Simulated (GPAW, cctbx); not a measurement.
# CuAu3: deformation density and structure factors from DFT

Question: by how much does bonding change the X-ray structure factors of CuAu3, how firmly does DFT give the change, and what does a routine refinement make of it?

The structure was built from the Cu3Au structure type, with a starting volume within about 10 % of a database entry's, and then relaxed; it need not be the stable form. All numbers below are calculated.

## Step 1: Relax the structure

The density hangs on the geometry, so cell and atoms are relaxed first, with the symmetry held. The cutoff is set higher than for the density because stress converges slowly with plane waves.

Settings: GPAW 26.7.0, PBE, 570 eV, 5×5×5 k-points, Fermi–Dirac width 0.1 eV, BFGS to 0.03 eV/Å.

```text
cell
1.0
     3.888576365    0.000000000    0.000000000
     0.000000000    3.888576365    0.000000000
     0.000000000    0.000000000    3.888576365
Cu Au
1 3
Direct
0.000000000 0.000000000 0.000000000
0.000000000 0.500000000 0.500000000
0.500000000 0.000000000 0.500000000
0.500000000 0.500000000 0.000000000
```

```console
$ OMP_NUM_THREADS=1 mpirun -n 4 gpaw python run.py > gpaw.log
```

```text
BFGS:    0      -12.546216        2.475324
BFGS:    1      -12.777790        1.896219
BFGS:    2      -13.153367        0.345486
BFGS:    3      -13.169139        0.063541
BFGS:    4      -13.169724        0.002019
cell  4.0704 4.0704 4.0704  90.00 90.00 90.00
volume 67.437 A^3, largest force 0.000 eV/A, largest stress 0.02 GPa
```

The cell moved far, while the k-mesh and basis were chosen for the start, so the final shape may be somewhat biased.

After 4 steps the volume has changed by +14.7 % and the energy by -0.624 eV; the largest stress left is 0.02 GPa. It took 43 s on 4 cores of Arm Neoverse N1 (shared host), peak memory 0.75 GiB.

Relaxed structure: Pm-3m (no. 221), a = 4.0704 Å, b = 4.0704 Å, c = 4.0704 Å, α = 90.00°, β = 90.00°, γ = 90.00°.

| atom | mult. | x | y | z |
| --- | --- | --- | --- | --- |
| Au1 | 3 | 0 | 1/2 | 1/2 |
| Cu1 | 1 | 0 | 0 | 0 |

## Step 2: Density and charge transfer

X-rays see the whole electron density, so the PAW density is rebuilt with its core regions. Subtracting spherical free atoms from the same code cancels the cores and leaves the deformation density Δρ, the part due to bonding.

Settings: PBE, 450 eV, 6×6×6 k-points, Fermi–Dirac width 0.1 eV; primitive cell of 4 atoms.

```console
$ OMP_NUM_THREADS=1 mpirun -n 4 gpaw python run.py > gpaw.log
```

```text
|iter:   1|       0s |  -14.621166 | -0.16 |       |
|iter:   2|       1s |  -14.231675 | -2.29 | -1.05 |
|iter:   3|       1s |  -13.621162 | -1.54 | -1.11 |
...
|iter:   8|       4s |  -13.130410c| -5.46 | -3.20 |
|iter:   9|       5s |  -13.130402c| -7.32 | -4.16c|
|iter:  10|       6s |  -13.130399c| -8.09c| -4.58c|
```

```text
grid (40, 40, 40)  electrons 266.000  moved by bonding 0.982 e
deformation density beyond 0.5 A of the nuclei: max 0.037, min -0.139 e/A^3
atom        x       y       z   Voronoi charge  moment
Au1    0.0000  0.5000  0.5000      0.020       0.00
Au2    0.5000  0.0000  0.5000      0.020       0.00
Au3    0.5000  0.5000  0.0000      0.020       0.00
Cu4    0.0000  0.0000  0.0000     -0.060       0.00
mean inner potential of superposed free atoms 26.550 V
total magnetic moment 0.000 muB
```

Deformation density in a plane through the shortest contact of the Au atom at the origin, in 0.01 e/Å³ (clipped at ±99); x from -1.6 to 4.5 Å, y from 2.4 down to -2.4 Å:

```text
  3   2  -3  -6  -7  -4  -3   2   2  -3  -4  -7  -6  -3   2   3
  2   2   0  -3  -6  -3   0   2   2   0  -3  -6  -3   0   2   2
  2   2   2   3   3   2   2   2   2   2   2   3   3   2   2   2
  2   2   2   2   2   2   2   2   2   2   2   2   2   2   2   2
  2   2   0  -4  -8  -4   0   2   2   0  -4  -8  -4   0   2   2
  3   2  -4  -4   .  -1  -4   2   2  -4  -1   .  -4  -4   2   3
  3   2  -8   .   .   .  -7   2   2  -7   .   .   .  -8   2   3
  3   2  -5   1   .  -5  -4   2   2  -4  -5   .   1  -5   2   3
  2   2  -1  -5  -8  -4   0   2   2   0  -4  -8  -5  -1   2   2
  2   2   2   2   2   2   2   2   2   2   2   2   2   2   2   2
  2   2   2   3   3   3   2   2   2   2   3   3   3   2   2   2
  2   2   0  -3  -6  -3   1   2   2   1  -3  -6  -3   0   2   2
  2   2  -4  -3  -8  -6  -3   2   2  -3  -6  -8  -3  -4   2   2
```

Atoms in or within 0.15 Å of the plane: Au (0.0, 0.0), Au (2.9, 0.0) Å. Dots mark points within about 0.45 Å of a nucleus; large values next to them are atomic features.

Cu gains most (-0.06 e) and Au loses most (+0.02 e), which isn't the order of electronegativity: valence and coordination count too, and Voronoi cells cut space at the midplane whatever the atoms' sizes. Along the shortest contact from the Au atom at the map's origin, Au–Au at 2.88 Å, Δρ is +0.03 e/Å³ at the midpoint: little piles up between the atoms, as is usual in a metallic crystal, which this run finds. At the midpoints of other shortest contacts it is +0.03 (Au–Cu, 2.88 Å) e/Å³. Point values carry grid noise of about 0.01 e/Å³. The run needed 10 iterations, 14 s.

## Step 3: Structure factors

The Fourier components of Δρ, added to those of the free atoms, give the static X-ray structure factors; the Mott–Bethe relation turns them into the Fourier components V of the potential that fast electrons feel.

```text
static structure factors of the conventional cell: F in electrons, V (Mott-Bethe) in volts
   h  k  l      d  |F| table  |F| free   |F| DFT   change   |V| free  |V| DFT  change %
   0  1  0  4.0704    47.196    47.192    47.140   -0.051     3.162    3.220      1.8
   0  1  1  2.8782    44.932    45.007    44.980   -0.027     2.811    2.827      0.5
   1  1  1  2.3500   221.712   221.438   220.828   -0.610    16.727   16.956      1.4
   0  2  0  2.0352   212.553   212.243   211.740   -0.503    15.134   15.275      0.9
   0  2  1  1.8203    40.522    40.617    40.634    0.016     2.113    2.109     -0.2
   1  2  1  1.6617    39.508    39.576    39.593    0.016     1.956    1.953     -0.2
   0  2  2  1.4391   186.348   186.073   186.098    0.024    11.250   11.247     -0.0
   1  2  2  1.3568    37.113    37.133    37.178    0.046     1.610    1.604     -0.4
   0  3  0  1.3568    37.113    37.133    37.160    0.027     1.610    1.606     -0.2
   0  3  1  1.2872    36.458    36.475    36.532    0.058     1.523    1.517     -0.4
   1  3  1  1.2273   172.679   172.574   172.702    0.128     9.564    9.551     -0.1
   2  2  2  1.1750   168.831   168.777   168.900    0.123     9.123    9.112     -0.1
   0  3  2  1.1289    34.780    34.799    34.831    0.032     1.317    1.314     -0.2
   1  3  2  1.0879    34.296    34.316    34.354    0.038     1.262    1.258     -0.2
```

The largest X-ray change is -0.61 e on 111, 0.3 % of |F|. For electrons V goes as (Z − F)/g², so a change of F counts against Z − F, which is small at low angle and wherever the atoms' terms cancel: |V| of 010 moves by +1.8 % (3.16 to 3.22 V) against -0.1 % in |F|. The tabulated Hartree–Fock atoms differ from the free DFT atoms by up to 0.31 e, so the choice of reference atom matters too.

## Step 4: Convergence

Cutoff and k-mesh: one is changed at a time, to find what the result needs.

| run | ΔF 111 (e) | ΔF 020 (e) | ΔF 131 (e) | q(Cu) (e) | moved (e) | time |
| --- | --- | --- | --- | --- | --- | --- |
| 450 eV 6×6×6 | -0.610 | -0.503 | +0.128 | -0.060 | 0.982 | 14 s |
| 250 eV 6×6×6 | -0.623 | -0.513 | +0.152 | -0.055 | 1.055 | 9.6 s |
| 350 eV 6×6×6 | -0.613 | -0.505 | +0.131 | -0.058 | 0.992 | 13 s |
| 750 eV 6×6×6 | -0.610 | -0.502 | +0.126 | -0.059 | 0.965 | 29 s |
| 450 eV 2×2×2 | -0.702 | -0.489 | +0.142 | -0.063 | 1.088 | 10 s |
| 450 eV 3×3×3 | -0.585 | -0.507 | +0.125 | -0.050 | 0.955 | 9.7 s |

Within 0.01 e of the base on all three: 350 eV 6×6×6 and 750 eV 6×6×6. The largest error, 0.092 e, comes with 450 eV 2×2×2. The moved charge is off by up to 11 % among these runs. Times are from shared hosts.

## Step 5: Refining ordinary atoms against data with bonding

Routine crystallography fits spherical atoms. To see the bias, intensities are simulated from tabulated atoms plus the DFT change ΔF, so that bonding alone can misfit (4384 reflections of the full sphere, merged to the counts below, to 0.4 Å, 1.5 % proportional noise plus counting noise, assumed isotropic U as listed, Δρ smeared by the mean U) and refined with cctbx over different ranges.

| range | data | R1 | GooF | U Au1 (true 0.0025) | U Cu1 (true 0.0037) | largest shift (Å) | Δρ max, min (e/Å³) |
| --- | --- | --- | --- | --- | --- | --- | --- |
| all data | 148 | 0.0024 | 0.96 | 0.0025 | 0.0037 | 0.0000 | 0.54, -0.52 |
| low resolution, d > 0.84 | 23 | 0.0021 | 1.23 | 0.0024 | 0.0037 | 0.0000 | 0.26, -0.21 |
| high order, d < 0.75 | 116 | 0.0024 | 0.92 | 0.0025 | 0.0037 | 0.0000 | 0.30, -0.51 |
| occupancies free, d > 0.7 | 36 | 0.0017 | 1.04 | 0.0023 | 0.0031 | 0.0000 | 0.36, -0.16 |

With all data GooF is 0.96, so at this noise the bonding hardly shows; the top residual peak, near noise level, lies 2.04 Å from Au and 2.04 Å from Au. No U is off by more than 3 s.u. at low resolution. Symmetry fixes every coordinate, so the shifts are zero by construction. With Au1 held at 1 and the scale free, the other occupancies refine to Cu1 0.991(0.004), within three s.u. of full.

## Step 6: Answer

Bonding moves 0.98 e in the primitive cell of CuAu3 and changes the structure factors of the conventional cell in the table above by at most 0.61 e (111, 0.3 %). The shortest bond, Au–Au, has Δρ = +0.03 e/Å³ at its midpoint, with no localised bond charge. Within 0.01 e of the base on all three: 350 eV 6×6×6 and 750 eV 6×6×6. The largest error, 0.092 e, comes with 450 eV 2×2×2. The moved charge is off by up to 11 % among these runs. With all data GooF is 0.96, so at this noise the bonding hardly shows. Limits: static density, frozen cores, no spin–orbit coupling.

[Outputs are excerpts: Python notices, other lines and further rows are left out; steps that failed or that the build refused (PBEsol, TPSS) are not shown.]

[Logs are printed without paths, hosts, clocks, repeated set-up lines and the standing remarks that a program may print on its own settings, such as how far it seeks lower states.]
